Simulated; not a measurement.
# TeWS (2H monolayer (Janus)): converging the G0W0 gap

How do accuracy and time trade against each other in G0W0 on TeWS (2H monolayer (Janus))?

Main program and level: unnamed code; G0W0 on PBEsol, plane waves, PAW; PAW set soft_1.

Most raw output is cut from this account.

## (1) The structure

The cell holds 3 atoms: 1 W, 1 S and 1 Te. Its edges and angles: a = 3.317 Å, b = 3.317 Å, c = 30.000 Å, α = 90.0°, β = 90.0°, γ = 120.0°. Vacuum lies along c.

The structure was relaxed with PBEsol. The runs that relaxed it are not among those shown. Spin-orbit coupling is left out unless a step names it. The Coulomb interaction is cut off across the vacuum.

## (2) 91 empty bands, screening to 27 eV

G0W0 replaces the xc potential by the self-energy, built once from these orbitals. Only a window of levels is corrected, while the sums run over the empty bands that the input names. This step takes PAW set soft_1 files.

The input, input.yaml:

```yaml
crystal:
  lattice:
    - [3.3167093228, 0.0, 0.0]
    - [-1.6583546614, 2.8723545305, 0.0]
    - [0.0, 0.0, 30.0]
  atoms:
    - { symbol: W, position: [0.3333333333, 0.6666666667, 0.5071411286] }
    - { symbol: S, position: [0.6666666667, 0.3333333333, 0.5563709437] }
    - { symbol: Te, position: [0.6666666667, 0.3333333333, 0.4436290563] }
  periodic: [true, true, false]
kpoints:
  mp_grid: { grid: [6, 6, 1] }
hamiltonian:
  xc: pbesol
  pseudopotentials: { kind: paw, paw: { folder: soft_1 }, xc_functional: pbe }
scf:
  occupations: { method: fixed }
gw:
  n_empty_bands: 91
  ecut_chi: 27.0
  qp_bands: [v2, c2]
  qp_kpoints: band_edges
  screening: { model: contour_deformation }
```

On the command line:

```sh
$ dft run input.yaml --threads 4 --pin off --max-ram 17510MiB --backend cpu --events-out ev --progress --plain --runs-dir out
```

Wall time 19 s (4 threads of Arm Neoverse V2, shared host); peak memory 0.93 GiB; 69 s of CPU time.

This step gave:

```yaml
bands_summed: 109
plane_waves_in_the_screening_matrix: 115
q_points_in_the_mesh: 36
g0w0_gap_on_the_mesh: 2.070 eV
k_of_the_valence_top: 0, 0, 0
k_of_the_conduction_bottom: 0.1667, 0.1667, 0
starting_gap_on_the_mesh: 1.368 eV
z_at_the_valence_top: 0.7365
z_at_the_conduction_bottom: 0.7483
least_direct_g0w0_gap_on_the_computed_points: 2.380 eV
```

The gap on the mesh goes from 1.37 eV to 2.07 eV, a correction of +0.70 eV. Between the two edge states, bare exchange in place of the xc potential would open the gap by 4.87 eV, and correlation takes back 4.16 eV.

## (3) 257 empty bands, screening to 54 eV

Another rung: the empty bands reach about as high as the screening cutoff, so the two stay in balance.

input.yaml, as its differences from that of step 2:

```diff
@@ -18,4 +18,4 @@
 gw:
-  n_empty_bands: 91
-  ecut_chi: 27.0
+  n_empty_bands: 257
+  ecut_chi: 54.0
   qp_bands: [v2, c2]
```

Wall time 70 s (4 threads); peak memory 2.1 GiB.

This step gave:

* bands summed: 275
* plane waves in the screening matrix: 209
* q-points in the mesh: 36
* G0W0 gap on the mesh: 2.069 eV
* k of the valence top: 0, 0, 0
* k of the conduction bottom: 0.1667, 0.1667, 0
* starting gap on the mesh: 1.368 eV
* Z at the valence top: 0.7280
* Z at the conduction bottom: 0.7404
* least direct G0W0 gap on the computed points: 2.380 eV

Against the run with 6×6×1 mesh, 91 empty bands, screening to 27 eV, PAW set soft_1 files, the gap moves by −0.001 eV.

## (4) 554 empty bands, screening to 90 eV

input.yaml, as its differences from that of step 3:

```diff
@@ -17,5 +17,6 @@
   occupations: { method: fixed }
+  convergence: { dr2_threshold: 1.0e-10 }
 gw:
-  n_empty_bands: 257
-  ecut_chi: 54.0
+  n_empty_bands: 554
+  ecut_chi: 90.0
   qp_bands: [v2, c2]
```

Elapsed: 5.7 min, on 4 threads; peak memory 5.6 GiB; 22 min of CPU time.

Numbers from this step:

```
bands summed                                 : 572
plane waves in the screening matrix          : 593
G0W0 gap on the mesh                         : 2.074 eV
k of the valence top                         : 0, 0, 0
k of the conduction bottom                   : 0.1667, 0.1667, 0
starting gap on the mesh                     : 1.368 eV
least direct G0W0 gap on the computed points : 2.369 eV
```

Against the run with 6×6×1 mesh, 257 empty bands, screening to 54 eV, PAW set soft_1 files, the gap moves by +0.005 eV.

## (5) 1017 empty bands, screening to 135 eV

input.yaml, as its differences from that of step 4:

```diff
@@ -17,6 +17,5 @@
   occupations: { method: fixed }
-  convergence: { dr2_threshold: 1.0e-10 }
 gw:
-  n_empty_bands: 554
-  ecut_chi: 90.0
+  n_empty_bands: 1017
+  ecut_chi: 135.0
   qp_bands: [v2, c2]
```

The job ended after 25 min (4 threads; peak memory 12 GiB).

This step gave:

```yaml
bands_summed: 1035
plane_waves_in_the_screening_matrix: 1023
g0w0_gap_on_the_mesh: 2.086 eV
k_of_the_valence_top: 0, 0, 0
k_of_the_conduction_bottom: 0.1667, 0.1667, 0
starting_gap_on_the_mesh: 1.368 eV
least_direct_g0w0_gap_on_the_computed_points: 2.363 eV
```

Against the run with 6×6×1 mesh, 554 empty bands, screening to 90 eV, PAW set soft_1 files, the gap moves by +0.012 eV.

## (6) Changing the k mesh: 3×3×1 mesh, 257 empty bands, screening to 54 eV, PAW set soft_1 files

Only the mesh changes. It samples the long-range screening, which converges on its own terms. Bands and cutoff differ from the step before, so it is read against an earlier run that matches them.

input.yaml, as its differences from that of step 5:

```diff
@@ -11,3 +11,3 @@
 kpoints:
-  mp_grid: { grid: [6, 6, 1] }
+  mp_grid: { grid: [3, 3, 1] }
 hamiltonian:
@@ -18,4 +18,4 @@
 gw:
-  n_empty_bands: 1017
-  ecut_chi: 135.0
+  n_empty_bands: 257
+  ecut_chi: 54.0
   qp_bands: [v2, c2]
```

The job ended after 18 s (4 threads; peak memory 1.6 GiB).

Numbers from this step:

```
bands summed                                 : 275
plane waves in the screening matrix          : 209
G0W0 gap on the mesh                         : 2.070 eV
k of the valence top                         : 0, 0, 0
k of the conduction bottom                   : 0.3333, 0.3333, 0
starting gap on the mesh                     : 1.431 eV
least direct G0W0 gap on the computed points : 2.242 eV
```

Against the run with 6×6×1 mesh, 257 empty bands, screening to 54 eV, PAW set soft_1 files, the gap moves by +0.001 eV, while the start moved by +0.06 eV. A band edge is found at another k point on this mesh.

## (7) Changing the k mesh: 9×9×1 mesh, 257 empty bands, screening to 54 eV, PAW set soft_1 files

input.yaml, as its differences from that of step 6:

```diff
@@ -11,3 +11,3 @@
 kpoints:
-  mp_grid: { grid: [3, 3, 1] }
+  mp_grid: { grid: [9, 9, 1] }
 hamiltonian:
```

The job ended after 3.5 min (4 threads; peak memory 2 GiB; 13 min of CPU time).

This step gave:

| Property | Result |
| --- | --- |
| bands summed | 275 |
| plane waves in the screening matrix | 209 |
| G0W0 gap on the mesh | 2.143 eV |
| k of the valence top | 0, 0, 0 |
| k of the conduction bottom | 0.1111, 0.2222, 0 |
| starting gap on the mesh | 1.387 eV |
| least direct G0W0 gap on the computed points | 2.391 eV |

Against the run with 3×3×1 mesh, 257 empty bands, screening to 54 eV, PAW set soft_1 files, the gap moves by +0.07 eV, while the start moved by −0.04 eV. A band edge is found at another k point on this mesh.

## (8) The runs together

Times are wall times on 4 threads of Arm Neoverse V2, shared host, good to a factor of about two.

```
 mesh           files            frequency  bands summed  cutoff (eV)  start (eV)  G0W0 (eV)     time  host memory (GiB)
6×6×1  PAW set soft_1  contour deformation           109           27       1.368      2.070     19 s               0.93
6×6×1  PAW set soft_1  contour deformation           275           54       1.368      2.069     70 s                2.1
6×6×1  PAW set soft_1  contour deformation           572           90       1.368      2.074  5.7 min                5.6
6×6×1  PAW set soft_1  contour deformation          1035          135       1.368      2.086   25 min                 12
3×3×1  PAW set soft_1  contour deformation           275           54       1.431      2.070     18 s                1.6
9×9×1  PAW set soft_1  contour deformation           275           54       1.387      2.143  3.5 min                2.0
```

How the two edges are built up, in eV (the quasiparticle level is the starting level plus Σx plus Σc less Vxc):

```
       run               edge  start      Σx     Σc     Vxc     Z     QP
 109 bands        valence top  -5.09  -17.66   1.28  -16.71  0.74  -4.75
 109 bands  conduction bottom  -3.72  -13.16  -2.88  -17.08  0.75  -2.68
 275 bands        valence top  -5.09  -17.66   0.94  -16.71  0.73  -5.09
 275 bands  conduction bottom  -3.72  -13.16  -3.22  -17.08  0.74  -3.02
 572 bands        valence top  -5.09  -17.66   0.72  -16.71  0.72  -5.32
 572 bands  conduction bottom  -3.72  -13.16  -3.44  -17.08  0.74  -3.24
1035 bands        valence top  -5.09  -17.66   0.58  -16.71  0.72  -5.46
1035 bands  conduction bottom  -3.72  -13.16  -3.57  -17.08  0.73  -3.37
```

## (9) Outcome

```yaml
109_bands_27_ev: 2.070 eV
275_bands_54_ev: 2.069 eV
572_bands_90_ev: 2.074 eV
1035_bands_135_ev: 2.086 eV
estimated_limit_in_bands_and_cutoff: 2.10 eV
mesh_and_start: 6×6×1, PBEsol
```

In words: A line in one over the bands through the two highest rungs gives 2.10 eV, +0.01 eV from the top rung; the pair below gives 2.08 eV, in fair agreement. The rungs stand 0.03 eV (109 bands), 0.03 eV (275 bands), 0.03 eV (572 bands) and 0.01 eV (1035 bands) from it. From 109 to 1035 bands the gap moves by +0.02 eV while the time grows 79-fold. Σc changes by −0.71 eV at the valence top and −0.69 eV at the conduction bottom, so the levels themselves move more than the gap between them. On the 3×3×1 mesh in place of 6×6×1 the gap differs by +0.001 eV, of which +0.06 eV is already in the start. On the 9×9×1 mesh in place of 6×6×1 the gap differs by +0.07 eV, of which +0.02 eV is already in the start. The mesh in the plane is coarse for a sheet; gap and any exciton binding can still move on denser ones. The many-body steps are scalar-relativistic: spin-orbit coupling is not in them.

[Paths, hosts, dates, memory and timing lines, banners, echoed tables and standing remarks are left out of the program output.]

[Logs are printed without paths, hosts, clocks, repeated set-up lines and the standing remarks that a program may print on its own settings, such as how far it seeks lower states.]

[Runs of the session that timed out or met a known fault of the program may be left out.]

[Cells called generated may have been cut or substituted from an entry of the Crystallography Open Database or the Materials Project.]

[Hosts, paths, dates, database ids (printed as entryN), source tags and the programs' standing remarks are cut or masked in the printed files.]
